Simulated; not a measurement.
# (PbSe)2(SnTe)2 [001] superlattice, started as rocksalt type: relaxing the cell for a phonon run

Wanted: the relaxed cell of (PbSe)2(SnTe)2 [001] superlattice, started as rocksalt type.

Program: an electronic-structure code. Level of theory: DFT PBEsol, scalar-relativistic, plane waves, PAW. Results are calculated unless marked as measured.

The structure was built from a prototype and need not be the compound's stable phase.

### Step 1. The structure

It takes space group P4/nmm (No. 129, tetragonal). Conventional cell: a = 4.395 Å, b = 4.395 Å, c = 12.430 Å, α = 90.00°, β = 90.00°, γ = 90.00°. Pb has 1 Te at 3.11 Å and 5 Se at 3.11 Å nearest. Nearest to Se lie 5 Pb at 3.11 Å and 1 Sn at 3.11 Å. Sn has 5 Te at 3.11 Å and 1 Se at 3.11 Å nearest. Nearest to Te lie 5 Sn at 3.11 Å and 1 Pb at 3.11 Å. Farther neighbours and most contacts between anions are not listed.

### Step 2. Probe on a coarse mesh

First a cheap look: the gap decides the mesh and the occupations, the pressure tells how far the cell has to move.

Contents of input.yaml:

```yaml
crystal:
  lattice:
    - [3.1075, 3.1075, 0.0]
    - [-3.1075, 3.1075, 0.0]
    - [0.0, 0.0, 12.43]
  atoms:
    - { symbol: Pb, position: [0.0, 0.0, 0.0] }
    - { symbol: Pb, position: [0.5, 0.5, 0.25] }
    - { symbol: Se, position: [0.5, 0.5, 0.0] }
    - { symbol: Se, position: [0.0, 0.0, 0.25] }
    - { symbol: Sn, position: [0.0, 0.0, 0.5] }
    - { symbol: Sn, position: [0.5, 0.5, 0.75] }
    - { symbol: Te, position: [0.5, 0.5, 0.5] }
    - { symbol: Te, position: [0.0, 0.0, 0.75] }
kpoints:
  mp_grid: { grid: [4, 4, 2] }
hamiltonian:
  xc: pbesol
scf:
  occupations: { method: gaussian, width: 0.1 }
output:
  forces: true
  stress: true
  eigenvalues: true
```

Run with:

```sh
$ dft run input.yaml --threads 8 --pin off --max-ram 14336MiB --backend cpu --events-out ev --progress --plain --runs-dir out
```

Numbers of over 12 decimals in the logs are rounded to 6 here.

The log of the run:

```text
Engine: dft, x86_64-unknown-linux-gnu
Pseudopotentials: kind: paw
Pseudopotential: Pb, paw, valence charge 14, recommended cutoff 420 eV (normal), Pb.paw
Pseudopotential: Se, paw, valence charge 16, recommended cutoff 420 eV (normal), Se.paw
Pseudopotential: Sn, paw, valence charge 14, recommended cutoff 420 eV (normal), Sn.paw
[...]
k-point 0: bands = [... 56 lower, 7.1916, 7.1916, 7.3458, 7.3718, 11.2617, 11.3527, 11.6749, 12.6732, ... 8 higher]
  k-point 1: bands = [... 56 lower, 6.9609, 6.9609, 8.1046, 8.1591, 10.9574, 11.3113, 11.7003, 12.4669, ... 8 higher]
  k-point 2: bands = [... 56 lower, 7.5345, 7.8794, 7.9876, 8.3501, 10.4065, 10.4507, 11.0624, 11.1211, ... 8 higher]
  k-point 11: bands = [... 56 lower, 6.6875, 6.6875, 6.8672, 6.8672, 12.1851, 12.1851, 12.2546, 12.2546, ... 8 higher]
[key lines of the parts left out:]
SCF converged after 7 iterations
Free energy (F): -60063.950428 eV
Fermi energy:    9.246120 eV
P = ⅓ Tr σ = -0.5458 GPa (-5.458 kbar)
```

Run time: 1.6 s. Hardware: 8 threads of Intel Xeon 6975P-C (Granite Rapids), shared host; peak memory 1.2 GiB; 9.1 s of CPU time.

This step gave:

```yaml
pressure: -0.5458 GPa
volume_per_atom: 30.01 Å³
gap_on_the_k_mesh: 0.04030 eV
direct_gap_on_mesh: 0.04030 eV
```

The coarse mesh shows a gap of 0.04 eV and a pressure of -0.5 GPa.

### Step 3. Bringing the structure to rest, smearing width 0.1 eV

The cell and atoms are relaxed, since residual forces and stress would shift the frequencies.

Edit input.yaml of step 2 so:

```diff
@@ -15,3 +15,3 @@
 kpoints:
-  mp_grid: { grid: [4, 4, 2] }
+  mp_grid: { grid: [8, 8, 4] }
 hamiltonian:
@@ -24 +24,10 @@
   eigenvalues: true
+  write_density: true
+  write_potential: true
+  elf: true
+  volumetric_format: npy
+relax:
+  adjacent_minimum: "off"
+  f_tol: 0.005
+  max_steps: 80
+  cell: { stress_tol: 0.05 }
```

The log of the run:

```text
[...]
Crystal: 8 atoms, lattice volume = 240.062 Å³
Basis set: ecut = 420 eV, 4721 PW (Γ), exchange–correlation on 60×60×180 points (8 copies of the dense FFT grid, shifted against one another)
Bands: 72, of which v1, the nominal top of the filled ones, is band 60 counted from 1 (59 counted from 0)
Symmetry: 16 space group operations
[...]
k-points: 45 of 256
[...]
SCF iter   1: F=—  HF=-60063.970073 eV  |F-HF|=—  |Δ(HF+E_count)|=         —  Δρ=2.51e-3  dr2=3.44e-2  ethr=1.77e-3  ⟨swp⟩=7.7  Hψ=13062  notcnv=0
[...]
SCF iter   7: F=-60063.955765 eV  HF=-60063.955765 eV  |F-HF|=3.75e-8  |Δ(HF+E_count)|=   4.52e-7  Δρ=5.50e-6  dr2=8.23e-8  ethr=8.33e-11  ⟨swp⟩=13.5  Hψ=27836  notcnv=0
SCF 1 converged in 7 iterations: F = -60063.955765 eV  dr2 = 8.23e-8
[...]
relax step   1: F+E_penalty+E_count = -60063.95576494 eV  Δ(F+E_penalty+E_count) = +0.000e0 eV  max|allowed force component| = 4.407e-1 eV/Å  Δτ_max = 0.0000 Å  P = -0.273 GPa  Ω = 240.062 Å³  (7 SCF iters, dr2 threshold 1.00e-7 eV, accepted)
Crystal: 8 atoms, lattice volume = 237.867 Å³
[...]
iter 1 solved again at ethr=2.34e-4 eV; its pass at ethr=3.10e-3 eV (dr2=2.80e-1 eV) is discarded
[...]
SCF iter   7: F=-60064.022054 eV  HF=-60064.022054 eV  |F-HF|=7.33e-8  |Δ(HF+E_count)|=   4.67e-7  Δρ=5.04e-6  dr2=9.92e-8  ethr=6.67e-10  ⟨swp⟩=14.8  Hψ=27629  notcnv=0
SCF 2 converged in 7 iterations: F = -60064.022054 eV  dr2 = 9.92e-8
  Residual-converged pass: ⟨swp⟩=1.0  Hψ=3421  notcnv=0  max |occ|·‖R‖ = 7.0e-9 eV (tolerance 1.0e-8 eV)  dr2=9.92e-8  dr2_onsite=6.69e-8  max |Δocc| = 6.3e-11
relax step   2: F+E_penalty+E_count = -60064.02205389 eV  Δ(F+E_penalty+E_count) = -6.629e-2 eV  max|allowed force component| = 2.397e-1 eV/Å  Δτ_max = 0.1378 Å  P = -0.041 GPa  Ω = 237.867 Å³  energy of the carried Pulay correction = +3.335e-4 eV  (7 SCF iters, dr2 threshold 8.00e-7 eV, accepted)
Crystal: 8 atoms, lattice volume = 237.870 Å³
[...]
SCF iter   6: F=-60064.041453 eV  HF=-60064.041453 eV  |F-HF|=8.45e-8  |Δ(HF+E_count)|=   3.85e-7  Δρ=7.85e-6  dr2=3.11e-7  ethr=6.67e-10  ⟨swp⟩=15.1  Hψ=32698  notcnv=0
SCF 3 converged in 6 iterations: F = -60064.041453 eV  dr2 = 3.11e-7
relax step   3: F+E_penalty+E_count = -60064.04145329 eV  Δ(F+E_penalty+E_count) = -1.940e-2 eV  max|allowed force component| = 5.458e-2 eV/Å  Δτ_max = 0.0509 Å  P = -0.022 GPa  Ω = 237.870 Å³  energy of the carried Pulay correction = +3.332e-4 eV  (6 SCF iters, dr2 threshold 8.00e-7 eV, accepted)
[...]
relax step   4: F+E_penalty+E_count = -60064.04386750 eV  Δ(F+E_penalty+E_count) = -2.414e-3 eV  max|allowed force component| = 3.933e-2 eV/Å  Δτ_max = 0.0145 Å  P = +0.009 GPa  Ω = 237.758 Å³  energy of the carried Pulay correction = +3.503e-4 eV  (6 SCF iters, dr2 threshold 1.86e-7 eV, accepted)
[...]
relax step   5: F+E_penalty+E_count = -60064.04509211 eV  Δ(F+E_penalty+E_count) = -1.225e-3 eV  max|allowed force component| = 1.640e-2 eV/Å  Δτ_max = 0.0153 Å  P = +0.002 GPa  Ω = 237.828 Å³  energy of the carried Pulay correction = +3.395e-4 eV  (6 SCF iters, dr2 threshold 9.67e-8 eV, accepted)
[...]
relax step   6: F+E_penalty+E_count = -60064.04524960 eV  Δ(F+E_penalty+E_count) = -1.575e-4 eV  max|allowed force component| = 3.289e-3 eV/Å  Δτ_max = 0.0052 Å  P = -0.007 GPa  Ω = 237.865 Å³  energy of the carried Pulay correction = +3.340e-4 eV  (6 SCF iters, dr2 threshold 1.68e-8 eV, accepted)
[...]
SCF iter   1: F=—  HF=-60064.044967 eV  |F-HF|=—  |Δ(HF+E_count)|=         —  Δρ=9.47e-6  dr2=3.61e-8  ethr=2.31e-7  ⟨swp⟩=3.4  Hψ=21727  notcnv=0
eigensolver tolerance schedule: the retry pair's looser diagonalisation over-reported the residual by 7683.41 of it (diagonalisation noise at 1.35 of the residual, at the tolerance the schedule requests for it); recorded, not acted on — ethr = c·dr2/N_el stays at c = 1.0e-1
[...]
SCF iter   2: F=—  HF=-60064.044906 eV  |F-HF|=—  |Δ(HF+E_count)|=   6.09e-5  Δρ=5.17e-6  dr2=1.23e-8  ethr=3.01e-11  ⟨swp⟩=3.8  Hψ=8607  notcnv=0
[...]
SCF iter   6: F=-60064.044906 eV  HF=-60064.044906 eV  |F-HF|=7.28e-12  |Δ(HF+E_count)|=  7.28e-12  Δρ=3.61e-8  dr2=2.30e-12  ethr=1.00e-12  ⟨swp⟩=6.8  Hψ=16052  notcnv=0
SCF 7 converged in 6 iterations: F = -60064.044906 eV  dr2 = 2.30e-12
relax step   7: F+E_penalty+E_count = -60064.04490604 eV  Δ(F+E_penalty+E_count) = +3.436e-4 eV  max|allowed force component| = 3.296e-3 eV/Å  Δτ_max = 0.0000 Å  P = -0.007 GPa  Ω = 237.865 Å³  stress off target by 1.16e-2 GPa  SCF on the basis re-selected at this cell (its energy is not comparable with the rows above)  (6 SCF iters)
basis re-selected at this cell: Δ(F+E_penalty+E_count) = +3.436e-4 eV, ΔP = -0.000 GPa vs the last step (what re-selecting the basis moved, of the pressure what is left beyond the Pulay correction that the steps carried, after the strain that the cell walked since its last selection, with what the two solves' SCF thresholds leave and, on support functions, any second-order correction that the steps lacked; it is no m [...]
SCF converged after 6 iterations
Free energy (F): -60064.044906 eV
[...]
Internal energy: -60064.043409 eV  (E = F + TS)
E sigma→0 (E₀):  -60064.044157 eV
Entropy (-TS):   -0.001497 eV (-0.187 meV/atom)
Fermi energy:    9.476211 eV
[...]
--- Forces (eV/Å), atoms counted from 1 ---
  atom   1  Pb     0.00000000     0.00000000     0.00002878
  atom   2  Pb     0.00000000     0.00000000    -0.00002878
  atom   3  Se     0.00000000     0.00000000     0.00329555
  atom   4  Se     0.00000000     0.00000000    -0.00329555
  atom   5  Sn     0.00000000     0.00000000    -0.00150547
  atom   6  Sn     0.00000000     0.00000000     0.00150547
  atom   7  Te    -0.00000000     0.00000000    -0.00130494
  atom   8  Te    -0.00000000     0.00000000     0.00130494
  max |Σ_I F_I| component: 1.08e-19 eV/Å
--- Stress (GPa, compression-positive) ---
       -0.011607       0.000000       0.000000
        0.000000      -0.011607       0.000000
        0.000000       0.000000       0.002537
  P = ⅓ Tr σ = -0.0069 GPa (-0.069 kbar)
--- Band table (eV; the first three rows and the last of 45) ---
  k-point 0: bands = [... 56 lower, 7.3410, 7.3410, 7.5313, 7.7487, 11.3699, 11.5724, 11.9710, 12.8323, ... 8 higher]
  k-point 1: bands = [... 56 lower, 7.2755, 7.2755, 7.5682, 8.5445, 10.6635, 11.9972, 12.6371, 12.6388, ... 8 higher]
  k-point 2: bands = [... 56 lower, 7.1611, 7.1611, 8.0764, 8.4706, 11.0692, 11.6117, 12.0298, 12.5141, ... 8 higher]
  k-point 44: bands = [... 56 lower, 6.6812, 6.6812, 7.1072, 7.1072, 12.4997, 12.4997, 12.7212, 12.7212, ... 8 higher]
--- Relaxed structure (6 steps of the walk, 6 accepted, 1 SCFs on fresh bases) ---
  F+E_penalty+E_count = -60064.04490604 eV   max|allowed force component| = 3.296e-3 eV/Å   (the final SCF, on the basis selected at the relaxed cell)
  cell:  # Å, volume = 237.8646 Å³
    - [3.099774, 3.099774, 0.0]
    - [-3.099774, 3.099774, 0.0]
    - [0.0, 0.0, 12.377695]
  atoms:
    - { symbol: Pb, position: [0, 0, 0.00479179] }
    - { symbol: Pb, position: [0.5, 0.5, 0.245208] }
    - { symbol: Se, position: [0.5, 0.5, -0.00339151] }
    - { symbol: Se, position: [0, 0, 0.253392] }
    - { symbol: Sn, position: [0, 0, 0.490284] }
    - { symbol: Sn, position: [0.5, 0.5, 0.759716] }
    - { symbol: Te, position: [0.5, 0.5, 0.502374] }
    - { symbol: Te, position: [0, 0, 0.747626] }
```

Elapsed: 40 s, on 8 threads; peak memory 1.5 GiB.

Step by step:

| step | energy less that of the first step (eV) | largest force component (eV/Å) | pressure (GPa) | volume (Å³) |
| --- | --- | --- | --- | --- |
| 1 | 0.0000 | 0.4407 | -0.27 | 240.06 |
| 2 | -0.0663 | 0.2397 | -0.04 | 237.87 |
| 3 | -0.0857 | 0.0546 | -0.02 | 237.87 |
| 4 | -0.0881 | 0.0393 | 0.01 | 237.76 |
| 5 | -0.0893 | 0.0164 | 0.00 | 237.83 |
| 6 | -0.0895 | 0.0033 | -0.01 | 237.86 |
| 7* | -0.0891 | 0.0033 | -0.01 | 237.86 |

Relaxation steps marked * repeat the geometry before them on a plane-wave basis chosen anew for their cell, so energy and pressure can jump there.

The run keeps the 16 symmetry operations that it works with, so distortions that break them were not tested.

| conventional cell, symmetrised | before | after | change |
| --- | --- | --- | --- |
| a (Å) | 4.395 | 4.384 | -0.2 % |
| b (Å) | 4.395 | 4.384 | -0.2 % |
| c (Å) | 12.430 | 12.378 | -0.4 % |
| volume (Å³/atom) | 30.01 | 29.73 | -0.9 % |

The atoms that moved most (Å, as changes of fractional coordinates times the final cell):

| atom | dx | dy | dz | length |
| --- | --- | --- | --- | --- |
| Sn5 | 0.000 | 0.000 | -0.120 | 0.120 |
| Sn6 | 0.000 | 0.000 | 0.120 | 0.120 |
| Pb2 | 0.000 | 0.000 | -0.059 | 0.059 |
| Pb1 | 0.000 | 0.000 | 0.059 | 0.059 |
| Se4 | 0.000 | 0.000 | 0.042 | 0.042 |
| Se3 | 0.000 | 0.000 | -0.042 | 0.042 |
| Te7 | 0.000 | 0.000 | 0.029 | 0.029 |
| Te8 | 0.000 | 0.000 | -0.029 | 0.029 |

Numbers from this step:

| Item | Value |
| --- | --- |
| pressure | -0.006892 GPa |
| volume per atom | 29.73 Å³ |
| gap on the k-mesh | 0.2121 eV |
| direct gap on mesh | 0.3188 eV |

Electrostatic potential energy in the ac plane at fractional y = 0.000, with atoms of Pb and Se and Sn and Te within 0.2 Å of it. With pseudopotentials it is smooth inside the atoms' cores, unlike the true potential.

Ten even steps from '_' (-27 eV) to '@' (19 eV), each cell a mean:
```
______==##%%%%%%%%%%**--____
::--++##%%%%%%%%%%%%##**==--
######%%%%%%%%%%%%%%%%%%####
****##%%%%%%%%%%%%%%%%%%##**
**====**%%%%%%%%%%%%##++==++
@@@@++==##%%%%%%%%%%**--##@@
@@%%==++##%%%%%%%%%%**==**@@
====++##%%%%%%%%%%%%##**====
######%%%%%%%%%%%%%%%%%%####
######%%%%%%%%%%%%%%%%%%####
====++##%%%%%%%%%%%%##**====
@@%%==++##%%%%%%%%%%**==++@@
@@%%==++##%%%%%%%%%%**==**@@
++==++**##%%%%%%%%%%##**====
**####%%%%%%%%%%%%%%%%%%####
**####%%%%%%%%%%%%%%%%%%##**
==--++##%%%%%%%%%%%%%%**==--
**++--++%%%%%%%%%%%%##====++
++==--**%%%%%%%%%%%%##++--==
==++##%%%%%%%%%%%%%%%%##**++
####%%%%%%%%%%%%%%%%%%%%%%##
++**####%%%%%%%%%%%%%%##**++
____::**##%%%%%%%%%%##==..__
::____--##%%%%%%%%##**..__..
```
Columns run along a (4.4 Å; values clipped at the 3rd and 97th percentile), rows up along c (12.4 Å). Atoms in or near the plane, at fractional coordinates: Pb at (0.00, 0.00), Se at (0.00, 0.25), Sn at (0.00, 0.49), Te at (0.00, 0.75).

Valence density in the ac plane at fractional y = 0.000, with atoms of Pb and Se and Sn and Te within 0.2 Å of it. It is the smooth field of the valence electrons, not physical close to the nuclei.

Ten steps, logarithmic in the rise over the least value, from '_' (0 e/Å³) to '@' (30 e/Å³), each cell a mean:
```
**++--::____________..::==++
--::..________________..::--
....______________________..
......__________________....
====::..____________....--==
%%##==::..__________..::++##
##**==::..__________..::++##
--::....______________..::--
....____________________....
....______________________..
==--::..______________..::--
##**==::____________..::++##
##**==::____________..::++##
==--::..______________..::--
....____________________....
......__________________....
++==::..______________..--==
@@%%==::..__________..::++%%
%%**--..____________..::==##
::::....______________....::
....______________________..
::....__________________....
++==--..______________::--==
##**==::..__________..--++**
```
Columns run along a (4.4 Å), rows up along c (12.4 Å). Atoms in or near the plane, at fractional coordinates: Pb at (0.00, 0.00), Se at (0.00, 0.25), Sn at (0.00, 0.49), Te at (0.00, 0.75).

ELF in the ac plane at fractional y = 0.000, with atoms of Pb and Se and Sn and Te within 0.2 Å of it. It is the smooth field of the valence electrons, not physical close to the nuclei.

Ten even steps from '0' (0.01) to '9' (0.79), each cell a mean:
```
12443100013541
44431000002344
43321000001234
77753100024677
45676310147764
00467410267630
01567410257631
56776200136776
77642000013567
44321000001234
33432100013443
01343210123420
00343210123420
33432100013343
44321000001234
88752100013578
89986200147999
25998310158984
57997310158996
99874100026899
54321000001344
44321000001234
34542100013443
00453100024520
```
Columns run along a (4.4 Å), rows up along c (12.4 Å). Atoms in or near the plane, at fractional coordinates: Pb at (0.00, 0.00), Se at (0.00, 0.25), Sn at (0.00, 0.49), Te at (0.00, 0.75).

In this step the volume went from 30.01 to 29.73 Å³/atom.

### Step 4. Bringing the structure to rest, smearing width 0.01 eV

The relaxation is repeated from its end, on the mesh and smearing that suit the cell and gap now reached.

Contents of input.yaml:

```yaml
crystal:
  lattice:
    - [3.0997739942, 3.0997739942, 0.0]
    - [-3.0997739942, 3.0997739942, 0.0]
    - [0.0, 0.0, 12.3776947254]
  atoms:
    - { symbol: Pb, position: [0.0, 0.0, 0.0047917883] }
    - { symbol: Pb, position: [0.5, 0.5, 0.2452082117] }
    - { symbol: Se, position: [0.5, 0.5, -0.0033915053] }
    - { symbol: Se, position: [0.0, 0.0, 0.2533915053] }
    - { symbol: Sn, position: [0.0, 0.0, 0.4902836348] }
    - { symbol: Sn, position: [0.5, 0.5, 0.7597163652] }
    - { symbol: Te, position: [0.5, 0.5, 0.5023738869] }
    - { symbol: Te, position: [0.0, 0.0, 0.7476261131] }
kpoints:
  mp_grid: { grid: [8, 8, 4] }
hamiltonian:
  xc: pbesol
scf:
  occupations: { method: gaussian, width: 0.01 }
output:
  forces: true
  stress: true
  eigenvalues: true
relax:
  adjacent_minimum: "off"
  f_tol: 0.005
  max_steps: 80
  cell: { stress_tol: 0.05 }
```

The log of the run:

```text
[...]
Crystal: 8 atoms, lattice volume = 237.865 Å³
Basis set: ecut = 420 eV, 4721 PW (Γ), exchange–correlation on 60×60×180 points (8 copies of the dense FFT grid, shifted against one another)
Bands: 72, of which v1, the nominal top of the filled ones, is band 60 counted from 1 (59 counted from 0)
Symmetry: 16 space group operations
[...]
k-points: 45 of 256
[...]
- [3.099620, 3.099620, 0.0]
    - [-3.099620, 3.099620, 0.0]
    - [0.0, 0.0, 12.378219]
  atoms:
    - { symbol: Pb, position: [0, 0, 0.00474097] }
    - { symbol: Pb, position: [0.5, 0.5, 0.245259] }
    - { symbol: Se, position: [0.5, 0.5, -0.00323621] }
    - { symbol: Se, position: [0, 0, 0.253236] }
    - { symbol: Sn, position: [0, 0, 0.490195] }
    - { symbol: Sn, position: [0.5, 0.5, 0.759805] }
    - { symbol: Te, position: [0.5, 0.5, 0.502265] }
    - { symbol: Te, position: [0, 0, 0.747735] }
[key lines of the parts left out:]
SCF converged after 4 iterations
Free energy (F): -60064.044609 eV
Fermi energy:    9.479981 eV
P = ⅓ Tr σ = 0.0038 GPa (0.038 kbar)
```

Run time: 15 s. Hardware: 8 threads; peak memory 1.4 GiB; 92 s of CPU time.

Little changed from the start: no atom moved by 0.005 Å and no cell edge by 0.1 %.

Numbers from this step:

| Quantity | Value |
| --- | --- |
| pressure | 0.003760 GPa |
| gap on the k-mesh | 0.2145 eV |
| direct gap on mesh | 0.3198 eV |

In this step the volume went from 29.73 to 29.73 Å³/atom.

### Step 5. Relaxing to small forces for the phonons

Phonons need a cell at rest on their own settings, so the relaxation is repeated with tight tolerances on forces and stress on the k mesh and occupations of the first response run.

input.yaml, the sections that differ from step 4:

```yaml
crystal:
  lattice:
    - [3.099620239, 3.099620239, 0.0]
    - [-3.099620239, 3.099620239, 0.0]
    - [0.0, 0.0, 12.3782187828]
  atoms:
    - { symbol: Pb, position: [0.0, 0.0, 0.0047409742] }
    - { symbol: Pb, position: [0.5, 0.5, 0.2452590258] }
    - { symbol: Se, position: [0.5, 0.5, -0.0032362068] }
    - { symbol: Se, position: [0.0, 0.0, 0.2532362068] }
    - { symbol: Sn, position: [0.0, 0.0, 0.4901952647] }
    - { symbol: Sn, position: [0.5, 0.5, 0.7598047353] }
    - { symbol: Te, position: [0.5, 0.5, 0.5022651463] }
    - { symbol: Te, position: [0.0, 0.0, 0.7477348537] }
relax:
  adjacent_minimum: "off"
  f_tol: 0.001
  max_steps: 60
  cell: { stress_tol: 0.01 }
# kpoints, hamiltonian, scf, output: as in step 4
```

The log of the run:

```text
[...]
Crystal: 8 atoms, lattice volume = 237.851 Å³
Basis set: ecut = 420 eV, 4721 PW (Γ), exchange–correlation on 60×60×180 points (8 copies of the dense FFT grid, shifted against one another)
Bands: 72, of which v1, the nominal top of the filled ones, is band 60 counted from 1 (59 counted from 0)
Symmetry: 16 space group operations
[...]
k-points: 45 of 256
[...]
- [3.099696, 3.099696, 0.0]
    - [-3.099696, 3.099696, 0.0]
    - [0.0, 0.0, 12.378329]
  atoms:
    - { symbol: Pb, position: [0, 0, 0.00474721] }
    - { symbol: Pb, position: [0.5, 0.5, 0.245253] }
    - { symbol: Se, position: [0.5, 0.5, -0.00327917] }
    - { symbol: Se, position: [0, 0, 0.253279] }
    - { symbol: Sn, position: [0, 0, 0.490188] }
    - { symbol: Sn, position: [0.5, 0.5, 0.759812] }
    - { symbol: Te, position: [0.5, 0.5, 0.502306] }
    - { symbol: Te, position: [0, 0, 0.747694] }
[key lines of the parts left out:]
SCF converged after 6 iterations
Free energy (F): -60064.044612 eV
Fermi energy:    9.479313 eV
P = ⅓ Tr σ = 0.0001 GPa (0.001 kbar)
```

Wall time 21 s (8 threads); peak memory 1.5 GiB.

Little changed from the start: no atom moved by 0.005 Å and no cell edge by 0.1 %.

Numbers from this step:

| Item | Value |
| --- | --- |
| pressure | 1.09e-4 GPa |
| gap on the k-mesh | 0.2132 eV |
| direct gap on mesh | 0.3202 eV |

The largest force component left is 0.25 meV/Å and the pressure is 0.000 GPa, within the tolerances set. The cell now holds 29.73 Å³/atom.

### Step 6. What came out

```
space group after relaxation (within 0.01 Å) : P4/nmm
lattice constant a                           : 4.384 Å
lattice constant b                           : 4.384 Å
lattice constant c                           : 12.378 Å
volume per atom                              : 29.7 Å³
gap on the k-mesh                            : 0.213 eV
```

In words: The largest force component left is 0.25 meV/Å and the pressure is 0.000 GPa, within the tolerances set. The cell now holds 29.73 Å³/atom. The relaxation keeps the symmetry of its start, so it says nothing on stability against lower symmetry. Spin-orbit coupling is left out, which can matter for the heavy elements here. The starting cell was built on a prototype and not taken from a measurement, so the phase need not exist.

[Logs are printed without paths, hosts, clocks, repeated set-up lines and the standing remarks that a program may print on its own settings, such as how far it seeks lower states.]

[Hosts, paths, dates, database ids (printed as entryN), source tags and the programs' standing remarks are cut or masked in the printed files.]
